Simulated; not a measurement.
# Scatterers in a linear Be chain

Wanted: T(E), conductance and thermopower of the chain with each of a few defects.

Calculated with an electronic-structure code; DFT PBE, plane waves, PAW; relaxation of a chain's period, in the first sound run; inputs show where later runs differ.

**1. Set-up**

The cell holds 1 atom: 1 Be. Cell: a = 7.500 Å, b = 7.500 Å, c = 1.786 Å, α = 90.0°, β = 90.0°, γ = 90.0°. Vacuum lies along a and b. The structure's axis is c.

**2. Relaxing the period**

Band widths follow the bond lengths, so the chain is relaxed first. The atoms and the third cell vector are free; the box across stays fixed as vacuum. Moments are seeded so that a magnetic state can form if it lies lower. A Fermi-Dirac smearing is set since the result may be a metal. The pressure printed is a third of the stress's trace over the whole box, vacuum included; only the stress along the axis is relaxed.

Contents of input.yaml:

```yaml
crystal:
  lattice:
    - [7.5, 0.0, 0.0]
    - [0.0, 7.5, 0.0]
    - [0.0, 0.0, 1.7856]
  atoms:
    - { symbol: Be, position: [0.5, 0.5, 0.0], spin: 0.5 }
magnetization:
  spin_polarized: true
kpoints:
  mp_grid: { grid: [1, 1, 45] }
scf:
  occupations: { method: fermi_dirac, width: 0.05 }
hamiltonian:
  xc: pbe
relax:
  cell: { fix: [a, b, alpha, beta, gamma] }
  max_steps: 60
```

Started as:

```console
$ dft run input.yaml --threads 4 --pin off --max-ram 8192MiB --backend cpu --events-out ev --progress --plain --runs-dir out
```

Numbers of over 12 decimals in the logs are rounded to 6 here.

What it wrote:

```text
Engine: dft, aarch64-unknown-linux-gnu
Pseudopotentials: kind: paw
Pseudopotential: Be, paw, valence charge 2, recommended cutoff 420 eV (normal), Be.paw
Functional definition: PBE
  parameter kappa = 0.804
  parameter beta = 0.066725
  exchange = pbe_x(kappa = kappa, mu = beta*pi^2/3)
  correlation = pbe_c(beta = beta)
Crystal: 1 atoms, lattice volume = 100.440 Å³
Basis set: ecut = 420 eV, 1925 PW (Γ), exchange–correlation on 108×108×24 points (8 copies of the dense FFT grid, shifted against one another)
Bands: 6, of which v1, the nominal top of the filled ones, is band 1 counted from 1 (0 counted from 0)
Symmetry: 16 space group operations
Space group: P4/mmm (ITA 123), of the structure as read, at distance tolerance 4.6e-5 Å
Magnetic group: BNS 123.339 (UNI 999), of the structure as read, at distance tolerance 4.6e-5 Å
k-points: 23 of 45
Non-local potential: Be, projectors of the file, l = 0: 2, l = 1: 2, l = 2: 1
PAW form: soft (Blöchl's): semilocal exchange-correlation on the pseudo side does not see the compensation charge
PAW one-centre angular grid: Be, 110 points (default); XC on 64 Gauss nodes
Initial density: superposition of atomic densities (neutral atoms: chi_scale 0, normalization atom)
Starting moments: Σ|m| = 0.5 μB on 1 of 1 site
Initial wavefunctions: pseudopotential atomic-orbital guess
Functional: x = pbe(κ = 0.804, μ = 0.219515), c = pbe(β = 0.066725)
SCF iter   1: F=—  HF=-90.398070 eV  |F-HF|=—  |Δ(HF+E_count)|=         —  Δρ=2.21e-2 (↑1.75e-2 ↓2.21e-2)  dr2=2.02e0  dr2_m=3.43e-2  M=0.004 μB ∫|m|=0.012 μB  β_m=0.30  ethr=3.10e-3  ⟨swp⟩=5.9  Hψ=3083  notcnv=0
preconditioner: auto → none  [insulator: Δε(μ)=0.378 eV  Ē_g=9.934 eV  σ=0.050 eV  W_gap=0.95  n_scr=8 (ndim 8)  ℏωp=5.2 eV  f_vac=0.490  D(μ)=0.08/eV (n_scr^D=0)  ε∞_Penn≈1.3]
SCF iter   2: F=—  HF=-89.950311 eV  |F-HF|=—  |Δ(HF+E_count)|=   4.48e-1  Δρ=1.11e-2 (↑1.02e-2 ↓1.11e-2)  dr2=5.73e-1  dr2_m=7.03e-3  M=0.117 μB ∫|m|=0.117 μB  β_m=0.30  ethr=3.10e-3  ⟨swp⟩=2.5  Hψ=876  notcnv=0  defer=28
preconditioner: auto → LDOS  [metal: Δε(μ)=0.019 eV  Ē_g=9.163 eV  σ=0.050 eV  W_gap=0.09  n_scr=8 (ndim 8)  ℏωp=5.2 eV  f_vac=0.525  D(μ)=1.29/eV (n_scr^D=8)]
spin=Collinear: LDOS preconditioning applied to the charge; magnetization (m = ρ↑ − ρ↓) channel mixes plain (no charge-response kernel on spin).
SCF iter   3: F=—  HF=-89.830781 eV  |F-HF|=—  |Δ(HF+E_count)|=   1.20e-1  Δρ=3.84e-3 (↑2.91e-3 ↓3.84e-3)  dr2=7.64e-2  dr2_m=8.79e-4  M=0.364 μB ∫|m|=0.364 μB  β_m=1.00  ethr=3.10e-3  ⟨swp⟩=2.5  Hψ=516  notcnv=0  defer=28
SCF iter   4: F=—  HF=-89.813281 eV  |F-HF|=—  |Δ(HF+E_count)|=   1.75e-2  Δρ=2.35e-3 (↑2.35e-3 ↓7.82e-4)  dr2=3.58e-3  dr2_m=1.77e-3  M=0.360 μB ∫|m|=0.360 μB  β_m=1.00  ethr=3.10e-3  ⟨swp⟩=2.8  Hψ=444  notcnv=0  defer=28
SCF iter   5: F=—  HF=-89.819993 eV  |F-HF|=—  |Δ(HF+E_count)|=   6.71e-3  Δρ=1.61e-3 (↑6.78e-4 ↓1.61e-3)  dr2=2.90e-3  dr2_m=1.02e-3  M=0.405 μB ∫|m|=0.405 μB  β_m=1.00  ethr=1.79e-4  ⟨swp⟩=2.3  Hψ=519  notcnv=0  defer=33
SCF iter   6: F=—  HF=-89.821635 eV  |F-HF|=—  |Δ(HF+E_count)|=   1.64e-3  Δρ=1.03e-3 (↑3.94e-4 ↓1.03e-3)  dr2=1.19e-3  dr2_m=3.36e-4  M=0.427 μB ∫|m|=0.427 μB  β_m=1.00  ethr=1.45e-4  ⟨swp⟩=2.1  Hψ=374  notcnv=0  defer=33
SCF iter   7: F=—  HF=-89.822060 eV  |F-HF|=—  |Δ(HF+E_count)|=   4.24e-4  Δρ=4.29e-4 (↑4.29e-4 ↓1.16e-4)  dr2=2.75e-4  dr2_m=3.19e-5  M=0.429 μB ∫|m|=0.429 μB  β_m=1.00  ethr=5.93e-5  ⟨swp⟩=2.1  Hψ=484  notcnv=0  defer=33
SCF iter   8: F=—  HF=-89.821986 eV  |F-HF|=—  |Δ(HF+E_count)|=   7.35e-5  Δρ=2.81e-4 (↑2.81e-4 ↓1.15e-4)  dr2=1.98e-4  dr2_m=7.44e-6  M=0.431 μB ∫|m|=0.431 μB  β_m=0.30  ethr=1.38e-5  ⟨swp⟩=1.9  Hψ=293  notcnv=0  defer=33
Mixer restart at iter 8: flushing history
spin-set hold released at iteration 8 (site moments contracting): the magnetisation degrees of freedom join the quasi-Newton model from the next iteration; the mixer history was flushed
SCF iter   9: F=—  HF=-89.821925 eV  |F-HF|=—  |Δ(HF+E_count)|=   6.16e-5  Δρ=2.12e-4 (↑2.12e-4 ↓9.18e-5)  dr2=1.21e-4  dr2_m=3.96e-6  M=0.431 μB ∫|m|=0.431 μB  β_m=0.65  ethr=9.92e-6  ⟨swp⟩=1.4  Hψ=263  notcnv=0  defer=33
SCF iter  10: F=—  HF=-89.821849 eV  |F-HF|=—  |Δ(HF+E_count)|=   7.60e-5  Δρ=4.09e-5 (↑4.09e-5 ↓3.39e-5)  dr2=4.17e-6  dr2_m=9.90e-8  M=0.433 μB ∫|m|=0.433 μB  β_m=0.82  ethr=6.05e-6  ⟨swp⟩=2.0  Hψ=297  notcnv=0  defer=33
SCF iter  11: F=—  HF=-89.821608 eV  |F-HF|=—  |Δ(HF+E_count)|=   2.41e-4  Δρ=1.16e-5 (↑1.05e-5 ↓1.16e-5)  dr2=2.21e-7  dr2_m=4.87e-8  M=0.434 μB ∫|m|=0.434 μB  β_m=0.91  ethr=2.09e-7  ⟨swp⟩=2.0  Hψ=455  notcnv=0  defer=33
SCF iter  12: F=—  HF=-89.821608 eV  |F-HF|=—  |Δ(HF+E_count)|=   2.83e-7  Δρ=5.73e-6 (↑3.98e-6 ↓5.73e-6)  dr2=3.60e-8  dr2_m=8.84e-9  M=0.434 μB ∫|m|=0.434 μB  β_m=0.96  ethr=5.00e-9  ⟨swp⟩=3.7  Hψ=530  notcnv=0
SCF iter  13: F=—  HF=-89.821608 eV  |F-HF|=—  |Δ(HF+E_count)|=   5.81e-8  Δρ=1.00e-6 (↑4.52e-7 ↓1.00e-6)  dr2=9.09e-10  dr2_m=2.60e-10  M=0.434 μB ∫|m|=0.434 μB  β_m=0.98  ethr=1.80e-9  ⟨swp⟩=3.2  Hψ=505  notcnv=0
SCF iter  14: F=-89.821608 eV  HF=-89.821608 eV  |F-HF|=3.60e-11  |Δ(HF+E_count)|=   1.17e-9  Δρ=9.47e-8 (↑6.01e-8 ↓9.47e-8)  dr2=8.61e-12  dr2_m=4.07e-12  M=0.434 μB ∫|m|=0.434 μB  ethr=4.54e-11  ⟨swp⟩=2.8  Hψ=478  notcnv=0
SCF 1 converged in 14 iterations: F = -89.821608 eV  dr2 = 8.61e-12
  greatest PAW one-centre occupation: 0.578 electrons in one spin orbital (limit 2), on the Be atom at site 0 (counted from 0), in its partial waves of l = 1
relax step   1: F+E_penalty+E_count = -89.82160799 eV  Δ(F+E_penalty+E_count) = +0.000e0 eV  max|allowed force component| = 0.000e0 eV/Å  Δτ_max = 0.0000 Å  P = +3.324 GPa  Ω = 100.440 Å³  fix = [a, b, alpha, beta, gamma]  reactions: a -0.010, b -0.010 GPa  (14 SCF iters, dr2 threshold 1.00e-7 eV, accepted)
Crystal: 1 atoms, lattice volume = 105.336 Å³
Basis set: ecut = 420 eV, 2031 PW (Γ), exchange–correlation on 108×108×24 points (8 copies of the dense FFT grid, shifted against one another)
Initial density: handed on by an earlier stage of this run
Starting moments: Σ|m| = 0.5 μB on 1 of 1 site; this step starts from the density that it was given
Initial wavefunctions: those handed on with the density
iter 1 solved again at ethr=5.01e-4 eV; its pass at ethr=3.10e-3 eV (dr2=1.00e-2 eV) is discarded
SCF iter   1: F=—  HF=-90.074686 eV  |F-HF|=—  |Δ(HF+E_count)|=         —  Δρ=2.06e-3 (↑2.06e-3 ↓5.84e-4)  dr2=9.62e-3  dr2_m=7.95e-4  M=0.388 μB ∫|m|=0.388 μB  β_m=0.30  ethr=5.01e-4  ⟨swp⟩=1.0  Hψ=3500  notcnv=0
[...]
SCF iter  12: F=-90.243271 eV  HF=-90.243271 eV  |F-HF|=2.00e-12  |Δ(HF+E_count)|=  3.08e-10  Δρ=4.32e-8 (↑4.32e-8 ↓2.66e-8)  dr2=1.71e-12  dr2_m=1.02e-12  M=0.095 μB ∫|m|=0.095 μB  ethr=1.00e-12  ⟨swp⟩=1.0  Hψ=756  notcnv=0
SCF 3 converged in 12 iterations: F = -90.243271 eV  dr2 = 1.71e-12
  greatest PAW one-centre occupation: 0.463 electrons in one spin orbital (limit 2), on the Be atom at site 0 (counted from 0), in its partial waves of l = 0
relax step   3: F+E_penalty+E_count = -90.24327053 eV  Δ(F+E_penalty+E_count) = -1.676e-1 eV  max|allowed force component| = 0.000e0 eV/Å  Δτ_max = 0.0000 Å  P = +1.412 GPa  Ω = 110.233 Å³  energy of the carried Pulay correction = -2.129e-4 eV  fix = [a, b, alpha, beta, gamma]  reactions: a -0.064, b -0.064 GPa  (12 SCF iters, dr2 threshold 1.00e-7 eV, accepted)
[...]
relax step   4: F+E_penalty+E_count = -90.34524456 eV  Δ(F+E_penalty+E_count) = -1.020e-1 eV  max|allowed force component| = 0.000e0 eV/Å  Δτ_max = 0.0000 Å  P = +0.658 GPa  Ω = 115.255 Å³  energy of the carried Pulay correction = -3.177e-4 eV  fix = [a, b, alpha, beta, gamma]  reactions: a -0.087, b -0.087 GPa  (9 SCF iters, dr2 threshold 1.00e-7 eV, accepted)
[...]
relax step   5: F+E_penalty+E_count = -90.38177986 eV  Δ(F+E_penalty+E_count) = -3.654e-2 eV  max|allowed force component| = 0.000e0 eV/Å  Δτ_max = 0.0000 Å  P = +0.048 GPa  Ω = 120.122 Å³  energy of the carried Pulay correction = -4.167e-4 eV  fix = [a, b, alpha, beta, gamma]  reactions: a -0.095, b -0.095 GPa  (8 SCF iters, dr2 threshold 1.00e-7 eV, accepted)
[...]
relax step   6: F+E_penalty+E_count = -90.38281929 eV  Δ(F+E_penalty+E_count) = -1.039e-3 eV  max|allowed force component| = 0.000e0 eV/Å  Δτ_max = 0.0000 Å  P = -0.053 GPa  Ω = 121.048 Å³  energy of the carried Pulay correction = -4.352e-4 eV  fix = [a, b, alpha, beta, gamma]  reactions: a -0.096, b -0.096 GPa  (6 SCF iters, dr2 threshold 1.00e-7 eV, accepted)
[...]
relax step   7: F+E_penalty+E_count = -90.38494445 eV  Δ(F+E_penalty+E_count) = -2.125e-3 eV  max|allowed force component| = 0.000e0 eV/Å  Δτ_max = 0.0000 Å  P = -0.038 GPa  Ω = 121.048 Å³  fix = [a, b, alpha, beta, gamma]  reactions: a -0.091, b -0.091 GPa  stress off target by 6.68e-2 GPa on what of the cell is left free  SCF on the basis re-selected at this cell (its energy is not comparable with the rows above)  (5 SCF iters)
[...]
relax step   8: F+E_penalty+E_count = -90.38498598 eV  Δ(F+E_penalty+E_count) = -4.153e-5 eV  max|allowed force component| = 0.000e0 eV/Å  Δτ_max = 0.0000 Å  P = -0.059 GPa  Ω = 121.249 Å³  energy of the carried Pulay correction = -3.040e-6 eV  fix = [a, b, alpha, beta, gamma]  reactions: a -0.091, b -0.091 GPa  (6 SCF iters, dr2 threshold 1.11e-8 eV, accepted)
iter 1 solved again at ethr=1.03e-6 eV; its pass at ethr=3.10e-3 eV (dr2=2.05e-5 eV) is discarded
SCF iter   1: F=—  HF=-90.384990 eV  |F-HF|=—  |Δ(HF+E_count)|=         —  Δρ=3.86e-7 (↑3.82e-7 ↓3.86e-7)  dr2=9.51e-11  dr2_m=6.36e-14  M=-0.000 μB ∫|m|=0.000 μB  β_m=0.30  ethr=1.03e-6  ⟨swp⟩=2.4  Hψ=3428  notcnv=0
eigensolver tolerance schedule: the retry pair's looser diagonalisation over-reported the residual by 215752.82 of it (diagonalisation noise at an unbounded share of the residual, at the tolerance the schedule requests for it); recorded, not acted on — ethr = c·dr2/N_el stays at c = 1.0e-1
preconditioner: auto → none  [insulator: Δε(μ)=0.408 eV  Ē_g=7.047 eV  σ=0.050 eV  W_gap=0.96  n_scr=8 (ndim 8)  ℏωp=4.8 eV  f_vac=0.559  D(μ)=0.11/eV (n_scr^D=0)  ε∞_Penn≈1.5]
SCF iter   2: F=—  HF=-90.384990 eV  |F-HF|=—  |Δ(HF+E_count)|=   1.91e-8  Δρ=2.49e-7 (↑2.49e-7 ↓2.48e-7)  dr2=2.84e-11  dr2_m=3.70e-14  M=-0.000 μB ∫|m|=0.000 μB  β_m=0.36  ethr=4.76e-12  ⟨swp⟩=3.3  Hψ=408  notcnv=0
SCF iter   3: F=—  HF=-90.384990 eV  |F-HF|=—  |Δ(HF+E_count)|=   1.09e-8  Δρ=1.61e-7 (↑1.61e-7 ↓1.60e-7)  dr2=1.15e-11  dr2_m=2.08e-14  M=-0.000 μB ∫|m|=0.000 μB  β_m=0.67  ethr=1.00e-12  ⟨swp⟩=5.0  Hψ=622  notcnv=0
SCF iter   4: F=-90.384990 eV  HF=-90.384990 eV  |F-HF|=1.85e-12  |Δ(HF+E_count)|=   1.44e-8  Δρ=5.41e-9 (↑4.77e-9 ↓5.41e-9)  dr2=2.94e-14  dr2_m=1.11e-15  M=-0.000 μB ∫|m|=0.000 μB  ethr=1.00e-12  ⟨swp⟩=6.5  Hψ=740  notcnv=0
the starting moments were not kept: the SCF closed with an absolute magnetisation of 2.6e-8 μB, where they sum to 0.5 μB in size (1 site). That is at most 0.1 of that sum. Measured as dr2_m measures the in/out step, that magnetisation stands 2.0e-16 eV from none, at or under the dr2_threshold of 1.0e-11 eV: it is no larger than a step whose dr2_m would equal this threshold.
SCF 9 converged in 4 iterations: F = -90.384990 eV  dr2 = 2.94e-14
relax step   9: F+E_penalty+E_count = -90.38498971 eV  Δ(F+E_penalty+E_count) = -3.737e-6 eV  max|allowed force component| = 0.000e0 eV/Å  Δτ_max = 0.0000 Å  P = -0.059 GPa  Ω = 121.249 Å³  fix = [a, b, alpha, beta, gamma]  reactions: a -0.091, b -0.091 GPa  stress off target by 4.54e-3 GPa on what of the cell is left free  SCF on the basis re-selected at this cell (its energy is not comparable with the rows above)  (4 SCF iters)
basis re-selected at this cell: Δ(F+E_penalty+E_count) = -3.737e-6 eV, ΔP = +0.000 GPa vs the last step (what re-selecting the basis moved, of the pressure what is left beyond the Pulay correction that the steps carried, after the strain that the cell walked since its last selection, with what the two solves' SCF thresholds leave and, on support functions, any second-order correction that the steps lacked; it is no measure of the basis error at this ecutwfc). This SCF's stress stands 4.54e-3 GPa from its target on what of the cell is left free (relax.cell.stress_tol is 5.00e-2 GPa) and its largest allowed force component is 0.00e0 eV/Å (relax.f_tol is 1.00e-2 eV/Å): [rest of the remark cut]
SCF converged after 4 iterations
Magnetization: -0.0000 μB (1.0000 up, 1.0000 down)
Absolute magnetization: 0.0000 μB (∫|ρ↑−ρ↓|, with the PAW one-centre terms)
Spin contamination: 0.0000 ħ² per cell (⟨S²⟩ above its minimum at these occupations)
Per-site moments (μB) at R_I (Å): [(-6.337630675732297e-9, 0.889160)]
Free energy (F): -90.384990 eV
Harris-Foulkes:  -90.384990 eV  (|F-HF|=1.85e-12)
Internal energy: -90.383388 eV  (E = F + TS)
E sigma→0 (E₀):  -90.384189 eV
Entropy (-TS):   -0.001602 eV (-1.602 meV/atom)
Fermi energy:    -2.366432 eV
--- Per-component energies (eV) ---
  E_band       = -9.460112
  E_kinetic    = 15.191227
  E_local      = -48.256724  (includes V_loc(G=0)·N_el)
  E_nonlocal   = 5.845363
  E_hartree    = 18.012009
  E_xc         = -16.741741
  E_vxc        = -16.730265  (∫ρ·V_xc dr)
  E_paw        = -59.634336  (= ΣΔE_a)
  E_vpaw       = -1.533732  (= ΣTr[D̂ρ^β])
  E_aug_tail   = -0.000000  (compensation charges beyond the density's cutoff)
  E_ewald      = -4.799185
  E_smearing   = -0.001602  (= −TS)
  E_closure    = 0.000000  (closes the sum)
  Σ components = -90.384990   (vs F -90.384990, Δ=0.00e0)
--- Forces (eV/Å), atoms counted from 1 ---
  atom   1  Be     0.00000000     0.00000000     0.00000000
  max |Σ_I F_I| component: 1.58e-30 eV/Å
--- Stress (GPa, compression-positive) ---
       -0.090937       0.000000       0.000000
        0.000000      -0.090937       0.000000
        0.000000       0.000000       0.004545
  P = ⅓ Tr σ = -0.0591 GPa (-0.591 kbar)
--- Relaxed structure (7 steps of the walk, 7 accepted, 2 SCFs on fresh bases) ---
  F+E_penalty+E_count = -90.38498971 eV   max|allowed force component| = 0.000e0 eV/Å   (the final SCF, on the basis selected at the relaxed cell)
  cell:  # Å, volume = 121.2491 Å³
    - [7.5, 0.0, 0.0]
    - [0.0, 7.5, 0.0]
    - [0.0, 0.0, 2.155539]
  atoms:
    - { symbol: Be, position: [0.5, 0.5, 0.0] }
```

Run time: 6.3 s. Hardware: 4 threads of Arm Neoverse V1, shared host; peak memory 0.33 GiB.

Step by step:

| step | energy less that of the first step (eV) | largest force component (eV/Å) | pressure (GPa) | volume (Å³) |
| --- | --- | --- | --- | --- |
| 1 | 0.0000 | 0.0000 | 3.32 | 100.44 |
| 2 | -0.2541 | 0.0000 | 2.24 | 105.34 |
| 3 | -0.4217 | 0.0000 | 1.41 | 110.23 |
| 4 | -0.5236 | 0.0000 | 0.66 | 115.25 |
| 5 | -0.5602 | 0.0000 | 0.05 | 120.12 |
| 6 | -0.5612 | 0.0000 | -0.05 | 121.05 |
| 7* | -0.5633 | 0.0000 | -0.04 | 121.05 |
| 8 | -0.5634 | 0.0000 | -0.06 | 121.25 |
| 9* | -0.5634 | 0.0000 | -0.06 | 121.25 |

Relaxation steps marked * repeat the geometry before them on a plane-wave basis chosen anew for their cell, so energy and pressure can jump there.

| cell as run | before | after | change |
| --- | --- | --- | --- |
| c (Å) | 1.786 | 2.156 | +20.7 % |

Final coordinates:

```xyz
1
Lattice="7.5000 0.0000 0.0000 0.0000 7.5000 0.0000 0.0000 0.0000 2.1555" Properties=species:S:1:pos:R:3
Be    3.7500    3.7500    0.0000
```

This step gave:

```
energy at zero smearing    : -90.3842 eV
cell length along the wire : 2.156 Å
```

The cell's length comes to 2.156 Å with no moment. That is +21 % against the start, more than a small adjustment.

The cell grew by 20.7 % in its periodic edges.

(Part 1 of 5 ends here.)

[Logs are printed without paths, hosts, clocks, repeated set-up lines and the standing remarks that a program may print on its own settings, such as how far it seeks lower states.]

[Hosts, paths, dates, database ids (printed as entryN), source tags and the programs' standing remarks are cut or masked in the printed files.]
